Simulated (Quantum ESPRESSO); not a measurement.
Computed results, one entry a study.

```cif
data_algan2
_symmetry_space_group_name_H-M 'Ima2'
_symmetry_Int_Tables_number 46
_cell_length_a 6.2791
_cell_length_b 6.2791
_cell_length_c 8.8800
_cell_angle_alpha 90.000
_cell_angle_beta 90.000
_cell_angle_gamma 90.000
_cell_volume 350.11
loop_
_atom_site_label
_atom_site_type_symbol
_atom_site_symmetry_multiplicity
_atom_site_Wyckoff_symbol
_atom_site_fract_x
_atom_site_fract_y
_atom_site_fract_z
_atom_site_occupancy
Ga1 Ga 4 b 0.25000 0.25036 0.75002 1
Ga2 Ga 4 a 0.50000 0.00000 0.49977 1
Al1 Al 4 a 0.50000 0.50000 0.50023 1
Al2 Al 4 b 0.25000 0.74945 0.75002 1
N1 N 8 c 0.99506 0.24521 0.87499 1
N2 N 4 b 0.75000 0.49512 0.12738 1
N3 N 4 b 0.75000 0.00502 0.12258 1
_calc_subject 'AlGaN2 (Ga on 50 % of the Al sites, one arrangement): unfolded bands'
_calc_method 'DFT, LDA, plane waves, ultrasoft GBRV pseudopotentials, scalar-relativistic'
_calc_program 'Quantum ESPRESSO 7.5'
_calc_settings_of_one_run 'cutoff 544.2 eV, 6×6×6 k-mesh, fd occupations, smearing width 0.02 eV, gbrv-lda-1.5, 82 bands, photon energies (21.2, 150, 1486.7, 2984.3, 5950) eV, gaussian fwhm 0.3 eV, lorentzian fwhm at zero 0.05 eV, sample temperature 20 K, light unpolarised, analyser angle 45 deg from the beam (unpolarised) or the polarisation (linear), emission gaussian fwhm 0.8 eV, DOS method Gaussian'
_calc_cost '4 runs, 5.7 min in all on 8 MPI ranks of Intel Xeon 6975P-C (Granite Rapids), shared host (the runs of this entry)'
_calc_notes 'The structure was built from a prototype and need not be the compound’s stable phase. Semilocal Kohn–Sham gaps are too small.'
_calc_least_gap_of_the_main_run_on_its_meshes_and_path '2.79 eV'
_calc_valence_top_among_the_solved_points '0.00 eV, weight 0.93 at (0.00, 0.00, 0.00) of the small cell's zone'
_calc_conduction_bottom_among_the_solved_points '2.79 eV, weight 0.97 at (0.00, 0.00, 0.00) of the small cell's zone'
_calc_weight_of_the_stored_levels_near_the_edges_6_ev_each_way_at_most_held_by_levels_of_under_half_a_state '32 %, in 8.7 levels a point'
```

[Logs are printed without paths, hosts, clocks, repeated set-up lines and the standing remarks that a program may print on its own settings, such as how far it seeks lower states.]

[Hosts, paths, dates, database ids (printed as entryN), source tags and the programs' standing remarks are cut or masked in the printed files.]

[Maps of the electrostatic potential energy from the unnamed code leave out the sawtooth potential of an applied field or a dipole correction, so their vacuum need not be flat; work functions include it.]
